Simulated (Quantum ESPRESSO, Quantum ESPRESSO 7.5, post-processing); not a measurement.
# Al2O3(0001), one Al layer on each face: a series in the number of units

What law, if any, do the results for Al2O3(0001), one Al layer on each face follow against the number of units?

Calculated with Quantum ESPRESSO 7.5; plane-wave DFT, PBE, GBRV ultrasoft pseudopotentials.

Report form: the programs' logs are mostly left out.

## Step 1: The starting structure

It takes space group R-3c (No. 167, trigonal). The conventional cell has a = 4.810 Å, b = 4.810 Å, c = 13.120 Å, α = 90.00°, β = 90.00°, γ = 120.00°. Al has 6 O at 1.88 to 1.99 Å nearest. Nearest to O lie 4 Al at 1.88 to 1.99 Å. Farther neighbours and most contacts between anions are not listed.

Set-up: Free-standing symmetric slabs with 16 Å of vacuum in the starting cell; all atoms relax without a field to tight forces. A sawtooth field of 0.1 V/Å with dipole correction is then applied with the ions held (f1) and with the ions free (r1). Fixed occupations. The slabs take the lattice constants of the bulk relaxed by the same program.

## Step 2: Relaxing cell and ions of the reference

The bulk crystal is relaxed in cell and atoms; the members are built on its lattice constants.

The input, ref.vc.in:

```
&control
  prefix = 'ref.vc'
  outdir = './out'
  pseudo_dir = './pseudo'
  nstep = 40
  forc_conv_thr = 0.0003
  calculation = 'vc-relax'
/
&system
  ibrav = 0
  nat = 30
  ntyp = 2
  ecutwfc = 50
  ecutrho = 250
  occupations = 'smearing'
  smearing = 'fd'
  degauss = 0.002
/
&electrons
  conv_thr = 1e-09
  mixing_beta = 0.4
  electron_maxstep = 120
/
&ions
/
&cell
  press_conv_thr = 0.3
/
ATOMIC_SPECIES
  Al  26.9815  al_pbe_v1.uspp.F.UPF
  O   15.9990  o_pbe_v1.2.uspp.F.UPF
CELL_PARAMETERS angstrom
  4.81000000000000 0.00000000000000 0.00000000000000
  -2.40500000000000 4.16558219220315 0.00000000000000
  0.00000000000000 0.00000000000000 13.12000000000000
ATOMIC_POSITIONS crystal
  Al  0.000000000000 0.000000000000 0.352000000000
  Al  0.000000000000 0.000000000000 0.148000000000
  Al  0.666666666667 0.333333333333 0.685333333333
  Al  0.666666666667 0.333333333333 0.481333333333
  Al  0.333333333333 0.666666666667 0.018666666667
  Al  0.333333333333 0.666666666667 0.814666666667
  Al  0.000000000000 0.000000000000 0.648000000000
  Al  0.000000000000 0.000000000000 0.852000000000
[... 18 atom lines left out ...]
  O   0.972666666667 0.639333333333 0.083333333333
  O   0.027333333333 0.666666666667 0.416666666667
  O   0.333333333333 0.360666666667 0.416666666667
  O   0.639333333333 0.972666666667 0.416666666667
K_POINTS automatic
  6 6 2 0 0 0
```

On the command line:

```console
$ OMP_NUM_THREADS=1 mpirun -n 8 pw.x -nk 4 -in ref.vc.in > ref.vc.out
```

It took 12 min on 8 MPI ranks of Arm Neoverse N1, shared host; peak memory 1.4 GiB; 1.6 h of CPU time.

Relaxation path:

| step | energy less that of the first step (eV) | largest force (eV/Å) | volume (Å³) |
| --- | --- | --- | --- |
| 1 | 0.0000 | 0.0468 | 262.88 |
| 2 | -0.0029 | 0.0288 | 263.96 |
| 3 | -0.0031 | 0.0175 | 263.83 |
| 4 | -0.0033 | 0.0041 | 263.77 |
| 5 | -0.0033 | 0.0023 | 263.78 |
| 6 | -0.0049 | 0.0023 | 263.78 |

| conventional cell, symmetrised | before | after | change |
| --- | --- | --- | --- |
| a (Å) | 4.810 | 4.815 | +0.1 % |
| b (Å) | 4.810 | 4.815 | +0.1 % |
| c (Å) | 13.120 | 13.139 | +0.1 % |
| volume (Å³/atom) | 8.76 | 8.79 | +0.3 % |

 The last row is no step: it is a fresh SCF in the final cell with a new plane-wave basis, -2 meV from the row before.

Numbers from this step:

| Property | Result |
| --- | --- |
| free energy | -9058.8825 eV |
| Fermi energy | 11.19 eV |

## Step 3: SCF with pw.x of the reference

A bulk run at that cell gives the reference energy and levels.

The input, ref.bulk.in:

```
&control
  prefix = 'ref.bulk'
  outdir = './out'
  pseudo_dir = './pseudo'
  calculation = 'scf'
  tprnfor = .true.
/
&system
  ibrav = 0
  nat = 30
  ntyp = 2
  ecutwfc = 40
  ecutrho = 200
  occupations = 'smearing'
  smearing = 'fd'
  degauss = 0.002
  nbnd = 76
/
&electrons
  conv_thr = 1e-09
  mixing_beta = 0.4
  electron_maxstep = 120
/
ATOMIC_SPECIES
  Al  26.9815  al_pbe_v1.uspp.F.UPF
  O   15.9990  o_pbe_v1.2.uspp.F.UPF
CELL_PARAMETERS angstrom
  4.81477010500000 0.00000000000000 0.00000000000000
  -2.40738505300000 4.16971322500000 0.00000000000000
  0.00000000000000 0.00000000000000 13.13887216800000
ATOMIC_POSITIONS crystal
  Al  0.000000000000 0.000000000000 0.352194801300
  Al  0.000000000000 0.000000000000 0.147803480700
  Al  0.666666666700 0.333333333300 0.685529303600
  Al  0.666666666700 0.333333333300 0.481138221700
  Al  0.333333333300 0.666666666700 0.018862876100
  Al  0.333333333300 0.666666666700 0.814471316700
  Al  0.000000000000 0.000000000000 0.647805198700
  Al  0.000000000000 0.000000000000 0.852196519300
[... 18 atom lines left out ...]
  O   0.972871233100 0.639537855600 0.083333128300
  O   0.027128505400 0.666666710800 0.416666461800
  O   0.333333289200 0.360461794600 0.416666461800
  O   0.639538205400 0.972871494600 0.416666461800
K_POINTS automatic
  6 6 2 0 0 0
```

On the command line:

```console
$ OMP_NUM_THREADS=1 mpirun -n 8 pw.x -nk 4 -in ref.bulk.in > ref.bulk.out
```

Wall time 92 s (8 MPI ranks); peak memory 1.1 GiB; 12 min of CPU time.

Read from the output:

```
free energy                          : -9058.8017 eV
Fermi energy                         : 9.768 eV
valence top, on the run's zero       : 7.280 eV
conduction bottom, on the run's zero : 13.09 eV
gap by band count                    : 5.808 eV
```

## Step 4: Relaxation with pw.x, 2 units

What the set-up leaves free in this member is relaxed.

System of this step: Al2O3(0001), one Al layer on each face, 2 units. The cell holds 10 atoms: 4 Al and 6 O. Cell: a = 4.815 Å, b = 4.815 Å, c = 19.912 Å, α = 90.0°, β = 90.0°, γ = 120.0°. It derives from Al2O3. Vacuum lies along c.

The input, m0.relax.in:

```
&control
  prefix = 'm0.relax'
  outdir = './out'
  pseudo_dir = './pseudo'
  nstep = 90
  forc_conv_thr = 6e-05
  calculation = 'relax'
  etot_conv_thr = 1e-07
/
&system
  ibrav = 0
  nat = 10
  ntyp = 2
  ecutwfc = 40
  ecutrho = 200
  occupations = 'fixed'
/
&electrons
  conv_thr = 1e-10
  mixing_beta = 0.4
  electron_maxstep = 120
/
&ions
/
ATOMIC_SPECIES
  Al  26.9815  al_pbe_v1.uspp.F.UPF
  O   15.9990  o_pbe_v1.2.uspp.F.UPF
CELL_PARAMETERS angstrom
  4.81477010500000 0.00000000000000 0.00000000000000
  -2.40738505250000 4.16971322504447 0.00000000000000
  0.00000000000000 0.00000000000000 19.91212100075239
ATOMIC_POSITIONS crystal
  Al  0.333333333300 0.666666666700 0.402343247071
  O   0.360666666700 0.333333333300 0.445013089567
  O   0.666666666700 0.027333333300 0.445013089567
  O   0.972666666700 0.639333333300 0.445013089567
  Al  0.000000000000 0.000000000000 0.487682932063
  Al  0.666666666700 0.333333333300 0.512317067937
  O   0.306000000000 0.000000000000 0.554986910433
  O   0.000000000000 0.306000000000 0.554986910433
  O   0.694000000000 0.694000000000 0.554986910433
  Al  0.333333333300 0.666666666700 0.597656752929
K_POINTS automatic
  6 6 1 0 0 0
```

On the command line:

```console
$ OMP_NUM_THREADS=1 mpirun -n 8 pw.x -nk 2 -in m0.relax.in > m0.relax.out
```

Elapsed: 4.3 min, on 8 MPI ranks; peak memory 0.77 GiB; 35 min of CPU time.

The steps of the relaxation:

| step | energy less that of the first step (eV) | largest force (eV/Å) |
| --- | --- | --- |
| 1 | 0.0000 | 6.3917 |
| 2 | -2.0547 | 4.8333 |
| 3 | -3.3126 | 2.5622 |
| 4 | -4.1383 | 1.3910 |
| 5 | -4.4021 | 0.7977 |
| 6 | -4.4935 | 0.6452 |
| 7 | -4.5538 | 0.3414 |
| 8 | -4.5653 | 0.2204 |
| 9 | -4.5722 | 0.0792 |
| 10 | -4.5737 | 0.0608 |
| 11 | -4.5745 | 0.0498 |
| 12 | -4.5749 | 0.0215 |
| 13 | -4.5750 | 0.0085 |
| 14 | -4.5750 | 0.0042 |
| 15 | -4.5750 | 0.0020 |
| 16 | -4.5750 | 0.0004 |

The atoms that moved most (Å):

| atom | dx | dy | dz | length |
| --- | --- | --- | --- | --- |
| Al1 | 0.000 | 0.000 | 0.551 | 0.551 |
| Al10 | 0.000 | 0.000 | -0.551 | 0.551 |
| Al6 | 0.000 | 0.000 | -0.245 | 0.245 |
| Al5 | 0.000 | 0.000 | 0.245 | 0.245 |
| O3 | 0.107 | -0.043 | 0.009 | 0.115 |
| O8 | -0.107 | 0.043 | -0.009 | 0.115 |
| O2 | -0.090 | -0.071 | 0.009 | 0.115 |
| O7 | 0.090 | 0.071 | -0.009 | 0.115 |

The relaxation lowers the energy by 457 meV an atom.

Read from the output:

* free energy: -3015.5129 eV
* valence top, on the run's zero: -2.813 eV

## Step 5: Ground state, 2 units

A run with the dipole correction and no field is the reference.

The input, m0.f0.in:

```
&control
  prefix = 'm0.f0'
  outdir = './out'
  pseudo_dir = './pseudo'
  calculation = 'scf'
  tprnfor = .true.
  tefield = .true.
  dipfield = .true.
/
&system
  ibrav = 0
  nat = 10
  ntyp = 2
  ecutwfc = 40
  ecutrho = 200
  occupations = 'fixed'
  edir = 3
  emaxpos = 0.97
  eopreg = 0.04
  eamp = 0.0
  nbnd = 28
/
&electrons
  conv_thr = 1e-09
  mixing_beta = 0.4
  electron_maxstep = 120
  mixing_mode = 'plain'
/
ATOMIC_SPECIES
  Al  26.9815  al_pbe_v1.uspp.F.UPF
  O   15.9990  o_pbe_v1.2.uspp.F.UPF
CELL_PARAMETERS angstrom
  4.81477010500000 0.00000000000000 0.00000000000000
  -2.40738505250000 4.16971322504447 0.00000000000000
  0.00000000000000 0.00000000000000 19.91212100075239
ATOMIC_POSITIONS crystal
  Al  0.333333333300 0.666666666700 0.430008481000
  O   0.333334447600 0.316247847700 0.445458084500
  O   0.683752152300 0.017086599700 0.445458084500
  O   0.982913400300 0.666665552400 0.445458084500
  Al  0.000000000000 0.000000000000 0.499998372200
  Al  0.666666666700 0.333333333300 0.500001627800
  O   0.333332219100 0.017085485600 0.554541915500
  O   -0.017085485600 0.316246733600 0.554541915500
  O   0.683753266400 0.666667780900 0.554541915500
  Al  0.333333333300 0.666666666700 0.569991519000
K_POINTS automatic
  6 6 1 0 0 0
```

On the command line:

```console
$ OMP_NUM_THREADS=1 mpirun -n 8 pw.x -nk 2 -in m0.f0.in > m0.f0.out
```

Run time: 46 s. Hardware: 8 MPI ranks; peak memory 0.81 GiB.

Read from the output:

* dipole along the normal: 0 e·Å
* conduction bottom, on the run's zero: 0.5435 eV
* gap by band count: 3.356 eV

## Step 6: Potential by pp.x, 2 units

plot_num = 11 writes the bare and Hartree potential, from which vacuum levels or, in a crystal, the mean potential are read.

The input, m0.f0.pot.in:

```
&inputpp
  prefix = 'm0.f0'
  outdir = './out'
  filplot = 'm0.f0.pot.dat'
  plot_num = 11
/
```

On the command line:

```console
$ OMP_NUM_THREADS=1 mpirun -n 8 pp.x -in m0.f0.pot.in > m0.f0.pot.out
```

Elapsed: 1.2 s, on 8 MPI ranks; peak memory 0.09 GiB; 8.8 s of CPU time.

Numbers from this step:

```
slope of the potential above                                          : 5.15e-6 eV/Å
upper vacuum line continued to the top atoms, over the valence top    : 5.572 eV
slope of the potential below                                          : -4.99e-6 eV/Å
lower vacuum line continued to the bottom atoms, over the valence top : 5.572 eV
vacuum level at the upper face over the valence top of the mesh       : 5.572 eV
vacuum level at the lower face over the valence top of the mesh       : 5.572 eV
```

Electrostatic potential energy of an electron, with the sawtooth; zero at the highest filled level of the SCF mesh. Table of potential energy, planar mean by z:

| z (Å) | potential energy, planar mean (eV) |
| --- | --- |
| 0 | 5.57 |
| 1 | 5.57 |
| 2 | 5.57 |
| 3 | 5.57 |
| 4 | 5.57 |
| 5 | 5.57 |
| 6 | 5.56 |
| 7 | 5.43 |
| 8 | 2.74 |
| 9 | -10.3 |
| 10 | -7.01 |
| 11 | -11.1 |
| 12 | 3.37 |
| 13 | 5.46 |
| 14 | 5.57 |
| 15 | 5.57 |
| 16 | 5.57 |
| 17 | 5.57 |
| 18 | 5.57 |
| 19 | 5.57 |

## Step 7: Ground state, 2 units: field 0.1 V/Å

The same atoms in a field; the change of the dipole measures the screening.

m0.f1.in is the input of step 5 with these lines changed:

```diff
@@ -1,3 +1,3 @@
 &control
-  prefix = 'm0.f0'
+  prefix = 'm0.f1'
   outdir = './out'
@@ -19,3 +19,3 @@
   eopreg = 0.04
-  eamp = 0.0
+  eamp = 0.00194469
   nbnd = 28
@@ -27,2 +27,3 @@
   mixing_mode = 'plain'
+  startingpot = 'file'
 /
```

On the command line:

```console
$ cp -r out/m0.f0.save out/m0.f1.save
$ OMP_NUM_THREADS=1 mpirun -n 8 pw.x -nk 2 -in m0.f1.in > m0.f1.out
```

Run time: 40 s. Hardware: 8 MPI ranks; peak memory 0.81 GiB.

This step gave:

```
free energy                          : -3015.5151 eV
dipole along the normal              : 0.04360 e·Å
valence top, on the run's zero       : -2.796 eV
conduction bottom, on the run's zero : 0.5430 eV
gap by band count                    : 3.339 eV
```

## Step 8: Potential by pp.x, 2 units

The input, m0.f1.pot.in:

```
&inputpp
  prefix = 'm0.f1'
  outdir = './out'
  filplot = 'm0.f1.pot.dat'
  plot_num = 11
/
```

On the command line:

```console
$ OMP_NUM_THREADS=1 mpirun -n 8 pp.x -in m0.f1.pot.in > m0.f1.pot.out
```

Elapsed: 1.2 s, on 8 MPI ranks; peak memory 0.12 GiB.

Read from the output:

```
slope of the potential above                                          : 0.1000 eV/Å
upper vacuum line continued to the top atoms, over the valence top    : 5.514 eV
slope of the potential below                                          : 0.09999 eV/Å
lower vacuum line continued to the bottom atoms, over the valence top : 5.628 eV
```

Electrostatic potential energy of an electron, with the sawtooth; zero at the highest filled level of the SCF mesh. The potential energy, planar mean by z:

z (Å), potential energy, planar mean (eV) and a bar from the least value:
```
      0.0        5.2 ############################
      0.5        4.8 ###########################
      1.0        4.9 ############################
      1.5        4.9 ############################
      2.0        5.0 ############################
      2.5        5.0 ############################
      3.0        5.1 ############################
      3.5        5.1 ############################
      4.0        5.2 ############################
      4.5        5.2 ############################
      5.0        5.3 ############################
      5.5        5.3 ############################
      6.0        5.4 ############################
      6.5        5.4 ############################
      7.0        5.3 ############################
      7.5        4.9 ############################
      8.0        2.7 ########################
      8.5       -5.2 ##########
      9.0      -10.4 #
      9.5       -4.8 ###########
     10.0       -7.0 #######
     10.5       -4.7 ###########
     11.0      -11.1 
     11.5       -3.0 ##############
     12.0        3.4 #########################
     12.5        5.2 ############################
     13.0        5.6 #############################
     13.5        5.7 #############################
     14.0        5.8 #############################
     14.5        5.8 #############################
     15.0        5.9 #############################
     15.5        5.9 #############################
     16.0        6.0 #############################
     16.5        6.0 ##############################
     17.0        6.1 ##############################
     17.5        6.1 ##############################
     18.0        6.2 ##############################
     18.5        6.2 ##############################
     19.0        6.3 ##############################
     19.5        6.0 #############################
```

The slope in the vacuum is 0.100 eV/Å for an applied 0.10 V/Å, as it should be.

## Step 9: Response between 0 and 0.1 V/A, ions held, 2 units

The polarisability follows from the two dipoles.

Numbers from this step:

```
change of slope in the vacuum : 0.10000 eV/Å
polarisability a cell         : 6.278 Å³
sheet polarisability 4πα/A    : 3.929 Å
```

The change of the potential energy, second field less first by z:

| z (Å) | change of the potential energy, second field less first (eV) |
| --- | --- |
| 0 | -0.399 |
| 1 | -0.698 |
| 2 | -0.598 |
| 3 | -0.498 |
| 4 | -0.398 |
| 5 | -0.299 |
| 6 | -0.199 |
| 7 | -0.105 |
| 8 | -0.0412 |
| 9 | -0.0217 |
| 10 | 0.00160 |
| 11 | 0.0228 |
| 12 | 0.0447 |
| 13 | 0.114 |
| 14 | 0.209 |
| 15 | 0.309 |
| 16 | 0.409 |
| 17 | 0.509 |
| 18 | 0.609 |
| 19 | 0.709 |

## Step 10: Relaxation with pw.x, 2 units: field 0.1 V/Å

Now the ions may follow the field.

m0.r1.in is the input of step 7 with these lines changed:

```diff
@@ -1,9 +1,11 @@
 &control
-  prefix = 'm0.f1'
+  prefix = 'm0.r1'
   outdir = './out'
   pseudo_dir = './pseudo'
-  calculation = 'scf'
-  tprnfor = .true.
+  nstep = 90
+  forc_conv_thr = 6e-05
+  calculation = 'relax'
   tefield = .true.
   dipfield = .true.
+  etot_conv_thr = 1e-07
 /
@@ -20,10 +22,9 @@
   eamp = 0.00194469
-  nbnd = 28
 /
 &electrons
-  conv_thr = 1e-09
+  conv_thr = 1e-10
   mixing_beta = 0.4
   electron_maxstep = 120
-  mixing_mode = 'plain'
-  startingpot = 'file'
+/
+&ions
 /
```

On the command line:

```console
$ OMP_NUM_THREADS=1 mpirun -n 8 pw.x -nk 2 -in m0.r1.in > m0.r1.out
```

Wall time 4.2 min (8 MPI ranks); peak memory 0.8 GiB; 33 min of CPU time.

Relaxation path:

| step | energy less that of the first step (eV) | largest force (eV/Å) |
| --- | --- | --- |
| 1 | 0.0000 | 0.0719 |
| 2 | -0.0004 | 0.0417 |
| 3 | -0.0006 | 0.0295 |
| 4 | -0.0007 | 0.0338 |
| 5 | -0.0008 | 0.0273 |
| 6 | -0.0009 | 0.0097 |
| 7 | -0.0009 | 0.0034 |
| 8 | -0.0009 | 0.0005 |

Final coordinates:

```cif
data_structure
_symmetry_space_group_name_H-M 'P 1'
_symmetry_Int_Tables_number 1
_cell_length_a 4.8148
_cell_length_b 4.8148
_cell_length_c 19.9121
_cell_angle_alpha 90.000
_cell_angle_beta 90.000
_cell_angle_gamma 120.000
_cell_volume 399.76
loop_
_atom_site_label
_atom_site_type_symbol
_atom_site_fract_x
_atom_site_fract_y
_atom_site_fract_z
_atom_site_occupancy
Al1 Al 0.33333 0.66667 0.43047 1
O2 O 0.33333 0.31588 0.44533 1
O3 O 0.68412 0.01746 0.44533 1
O4 O 0.98254 0.66667 0.44533 1
Al5 Al 0.00000 0.00000 0.49993 1
Al6 Al 0.66667 0.33333 0.49993 1
O7 O 0.33333 0.01670 0.55441 1
O8 O 0.98330 0.31663 0.55441 1
O9 O 0.68337 0.66667 0.55441 1
Al10 Al 0.33333 0.66667 0.57045 1
```

Numbers from this step:

| Property | Result |
| --- | --- |
| free energy | -3015.5160 eV |
| dipole along the normal | 0.06121 e·Å |
| valence top, on the run's zero | -2.798 eV |

## Step 11: Potential by pp.x, 2 units

The input, m0.r1.pot.in:

```
&inputpp
  prefix = 'm0.r1'
  outdir = './out'
  filplot = 'm0.r1.pot.dat'
  plot_num = 11
/
```

On the command line:

```console
$ OMP_NUM_THREADS=1 mpirun -n 8 pp.x -in m0.r1.pot.in > m0.r1.pot.out
```

It took 1.2 s on 8 MPI ranks; peak memory 0.13 GiB; 8.5 s of CPU time.

Read from the output:

| Quantity | Value |
| --- | --- |
| upper vacuum line continued to the top atoms, over the valence top | 5.436 eV |
| slope of the potential below | 0.10000 eV/Å |
| lower vacuum line continued to the bottom atoms, over the valence top | 5.709 eV |

Electrostatic potential energy of an electron, with the sawtooth; zero at the highest filled level of the SCF mesh. Potential energy, planar mean against z:

| z (Å) | potential energy, planar mean (eV) |
| --- | --- |
| 0.0 | 5.21 |
| 0.5 | 4.90 |
| 1.0 | 4.95 |
| 1.5 | 5.00 |
| 2.0 | 5.05 |
| 2.5 | 5.10 |
| 3.0 | 5.15 |
| 3.5 | 5.20 |
| 4.0 | 5.25 |
| 4.5 | 5.30 |
| 5.0 | 5.35 |
| 5.5 | 5.40 |
| 6.0 | 5.44 |
| 6.5 | 5.47 |
| 7.0 | 5.41 |
| 7.5 | 4.97 |
| 8.0 | 2.80 |
| 8.5 | -5.18 |
| 9.0 | -10.4 |
| 9.5 | -4.82 |
| 10.0 | -7.00 |
| 10.5 | -4.68 |
| 11.0 | -11.0 |
| 11.5 | -2.96 |
| 12.0 | 3.31 |
| 12.5 | 5.08 |
| 13.0 | 5.49 |
| 13.5 | 5.63 |
| 14.0 | 5.69 |
| 14.5 | 5.75 |
| 15.0 | 5.80 |
| 15.5 | 5.85 |
| 16.0 | 5.90 |
| 16.5 | 5.95 |
| 17.0 | 6.00 |
| 17.5 | 6.05 |
| 18.0 | 6.10 |
| 18.5 | 6.15 |
| 19.0 | 6.20 |
| 19.5 | 5.92 |

The slope in the vacuum is 0.100 eV/Å for an applied 0.10 V/Å, as it should be.

## Step 12: Response between 0 and 0.1 V/A, ions free, 2 units

The response with the ions free follows from the relaxed dipole.

This step gave:

- change of slope in the vacuum: 0.1000 eV/Å
- polarisability a cell: 8.814 Å³
- sheet polarisability 4πα/A: 5.517 Å

The change of the potential energy, second field less first by z:

| z (Å) | change of the potential energy, second field less first (eV) |
| --- | --- |
| 0 | -0.360 |
| 1 | -0.620 |
| 2 | -0.520 |
| 3 | -0.420 |
| 4 | -0.320 |
| 5 | -0.220 |
| 6 | -0.120 |
| 7 | -0.0224 |
| 8 | 0.0608 |
| 9 | -0.0366 |
| 10 | 0.00527 |
| 11 | 0.0534 |
| 12 | -0.0592 |
| 13 | 0.0310 |
| 14 | 0.129 |
| 15 | 0.229 |
| 16 | 0.329 |
| 17 | 0.429 |
| 18 | 0.529 |
| 19 | 0.629 |

(Part 1 of 3 ends here.)

[Logs are printed without paths, hosts, clocks, repeated set-up lines and the standing remarks that a program may print on its own settings, such as how far it seeks lower states.]

[Hosts, paths, dates, database ids (printed as entryN), source tags and the programs' standing remarks are cut or masked in the printed files.]

[Maps of the electrostatic potential energy from the unnamed code leave out the sawtooth potential of an applied field or a dipole correction, so their vacuum need not be flat; planar profiles and work functions include it.]
